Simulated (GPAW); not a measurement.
# Zr2CCl2 MXene monolayer in an electric field, part 3 of 3

Aim: the dipole that a field along the normal induces in Zr2CCl2 MXene monolayer.

GPAW 26.7.0; GPAW, PAW setups; layer in a repeated cell with vacuum, relaxation of atoms and in-plane cell (the session's first sound run).

So far. Step 5 (In a field): The dipole is now -0.0405 e Å, against 7.0e-4 in the run without a field. Step 8 (Field on): The dipole is now 0.0405 e Å, against 7.0e-4 in the run without a field.

**9. Field on**

Level of this step: GPAW, PAW setups; slab in vacuum (GPAW).

Input file run.py:

```python
import json
import numpy as np
from ase import Atoms
from gpaw import GPAW, PW
from gpaw.external import ConstantElectricField

slab = Atoms(
    ['Cl', 'Zr', 'C', 'Zr', 'Cl'],
    positions=[
        [-0.00000, 1.98339, 8.00000],
        [1.71766, 0.99169, 9.78917],
        [0.00000, 0.00000, 10.98407],
        [-0.00000, 1.98339, 12.17897],
        [1.71766, 0.99169, 13.96814]],
    cell=[[3.43532, -0.0, 0.0], [-1.71766, 2.97508, 0.0], [0.0, 0.0, 21.9681]],
    pbc=[True, True, False])

slab.calc = GPAW(mode=PW(500), xc='PBE', kpts={'size': (12, 12, 1), 'gamma': True},
                 occupations={'name': 'fermi-dirac', 'width': 0.05}, nbands='160%',
                 convergence={'density': 1e-05}, maxiter=200,
                 poissonsolver={'dipolelayer': 'xy'},
                 external=ConstantElectricField(0.2, [0, 0, 1]),
                 symmetry={'tolerance': 1e-3}, txt='slab.txt')
result = {}
energy = slab.get_potential_energy()
fermi = slab.calc.get_fermi_level()
v = slab.calc.get_electrostatic_potential().mean((0, 1)) - fermi
n = slab.calc.get_pseudo_density().mean((0, 1))
L = slab.cell[2, 2]
z = np.arange(len(v)) * L / len(v)
low, high = slab.positions[:, 2].min(), slab.positions[:, 2].max()
below, above = np.interp([low - 5.8, high + 5.8], z, v)
slopes = [np.interp(x, z, np.gradient(v, z)) for x in (low - 5.8, high + 5.8)]
eps = np.array([[slab.calc.get_eigenvalues(k, s) for k in range(len(slab.calc.get_ibz_k_points()))]
                for s in range(slab.calc.get_number_of_spins())]) - fermi
top, bottom = eps[eps < 0].max(), eps[eps > 0].min()
dipole = slab.get_dipole_moment()[2]
print(f'energy {energy:.4f} eV, Fermi level {fermi:.4f} eV, dipole {dipole:.5f} e A')
print(f'potential 5.8 A off the faces, from the Fermi level: lower {below:.4f} eV, upper {above:.4f} eV')
print(f'slope of the potential there: lower {slopes[0]:.5f}, upper {slopes[1]:.5f} eV/A')
print(f'nearest levels on the mesh: {top:.4f} and {bottom:.4f} eV')
print('magnetic moment', round(slab.get_magnetic_moment(), 3))
result.update(energy=energy, fermi=fermi, dipole=dipole, below=below, above=above, slopes=slopes, edges=[top, bottom],
              z=z.tolist(), v=v.tolist(), n=n.tolist(), positions=slab.positions.tolist(),
              forces=slab.get_forces(apply_constraint=False).tolist(), moments=slab.get_magnetic_moments().tolist())
json.dump(result, open('result.json', 'w'))
```

Launch:

```bash
> OMP_NUM_THREADS=1 OPENBLAS_NUM_THREADS=1 python run.py
```

Log:

```text
energy -35.2592 eV, Fermi level 0.7701 eV, dipole 0.08092 e A
potential 5.8 A off the faces, from the Fermi level: lower 5.0429 eV, upper 3.6100 eV
slope of the potential there: lower 0.00039, upper 0.00050 eV/A
nearest levels on the mesh: -0.1562 and 0.0153 eV
magnetic moment 0.0
```

The job ended after 4.8 min (1 thread of Arm Neoverse V1, shared host; peak memory 0.61 GiB).

The electrostatic potential energy of an electron (without an applied field's), less the Fermi level, planar mean oscillates, so the rows of the table below give means over windows of 1.83 Å about each position, cut where the curve ends. Its maxima inside the range that stand out by 2 % of the span (Å: eV): 1.1: 5.04, 8.8: -3.48, 10.6: -7.61, 11.4: -7.76, 13.2: -4.28. Its minima: 8.1: -15.9, 9.8: -19.7, 11.0: -10.7, 12.2: -20.2, 13.9: -17.0.

Table of electrostatic potential energy of an electron (without an applied field's), less the Fermi level, planar mean by z; means over each step:

```
z (Å)  electrostatic potential energy of an electron (without an applied field's), less the Fermi level, planar mean (eV)
 0.92                                                                                                                4.97
 2.75                                                                                                                5.04
 4.58                                                                                                                5.04
 6.41                                                                                                                4.32
 8.23                                                                                                               -7.63
10.07                                                                                                               -12.9
11.89                                                                                                               -13.3
13.73                                                                                                               -8.66
15.55                                                                                                                2.91
17.38                                                                                                                3.61
19.21                                                                                                                3.61
21.05                                                                                                                3.66
```

The dipole is now 0.0809 e Å, against 7.0e-4 in the run without a field.

**10. In a field**

run.py: that of step 9 with these lines changed.

```diff
@@ -21,3 +21,3 @@
                  poissonsolver={'dipolelayer': 'xy'},
-                 external=ConstantElectricField(0.2, [0, 0, 1]),
+                 external=ConstantElectricField(0.3, [0, 0, 1]),
                  symmetry={'tolerance': 1e-3}, txt='slab.txt')
```

Log:

```text
energy -35.2693 eV, Fermi level 0.7686 eV, dipole 0.12141 e A
potential 5.8 A off the faces, from the Fermi level: lower 5.4037 eV, upper 3.2538 eV
slope of the potential there: lower 0.00062, upper 0.00073 eV/A
nearest levels on the mesh: -0.1563 and 0.0153 eV
magnetic moment 0.0
```

Elapsed: 5.1 min, on 1 thread; peak memory 0.61 GiB.

The dipole is now 0.121 e Å, against 7.0e-4 in the run without a field.

**11. The series**

The members are put on one axis.

This step: induced dipole against applied field (GPAW 26.7.0).

The dipole along the normal by field:

```
field (V/Å)  dipole along the normal (e·Å)
     -0.200                        -0.0809
     -0.100                        -0.0405
     -0.050                        -0.0202
      0.000                         7.0e-4
      0.050                         0.0202
      0.100                         0.0405
      0.200                         0.0809
      0.300                          0.121
```

**12. A changed run**

One more run, with changed settings.

This step: GPAW, PAW setups; slab in vacuum (GPAW 26.7.0).

run.py: that of step 10 with these lines changed.

```diff
@@ -4,3 +4,2 @@
 from gpaw import GPAW, PW
-from gpaw.external import ConstantElectricField
 
@@ -17,7 +16,6 @@
 
-slab.calc = GPAW(mode=PW(500), xc='PBE', kpts={'size': (12, 12, 1), 'gamma': True},
+slab.calc = GPAW(mode=PW(500), xc='pbe96', kpts={'size': (12, 12, 1), 'gamma': True},
                  occupations={'name': 'fermi-dirac', 'width': 0.05}, nbands='160%',
-                 convergence={'density': 1e-05}, maxiter=200,
+                 convergence={'density': 1e-05}, maxiter=75,
                  poissonsolver={'dipolelayer': 'xy'},
-                 external=ConstantElectricField(0.3, [0, 0, 1]),
                  symmetry={'tolerance': 1e-3}, txt='slab.txt')
```

Log:

```text
NameError: Unknown functional: pbe96.
```

It took 0.9 s on 1 thread; peak memory 0.1 GiB.

The input was rejected at the start.

The program's message: “NameError: Unknown functional: pbe96.”

The change that led to it: xc = "pbe96".

**13. Results**

| Item | Value |
| --- | --- |
| work function, upper and lower face | 4.319 and 4.331 eV |
| dipole along the normal | 7.0e-4 e Å |
| induced dipole per field | 0.405 e Å per V/Å |
| out-of-plane polarisability per area, α/(ε0 A) | 7.16 Å |

The field induces 0.405 e Å per V/Å, a polarisable thickness α/(ε0 A) of 7.16 Å beside 5.97 Å between the outermost nuclei. A perfect conductor would give the distance between its two image planes; a dielectric of thickness t gives t(1 - 1/ε). The induced dipole is linear in the field over this range. The starting lattice was a guess from atomic radii; the relaxation moved it by 4 %. The small printed dipole stands for a step of -12 meV from the lower to the upper face, and the probes find -12 meV; values this small are near the numerical noise of both. The layer's cell and atoms come from the relaxation; spin-orbit coupling and temperature are left out.

[Logs are printed without paths, hosts, clocks, repeated set-up lines and the standing remarks that a program may print on its own settings, such as how far it seeks lower states.]

[Hosts, paths, dates, database ids (printed as entryN), source tags and the programs' standing remarks are cut or masked in the printed files.]
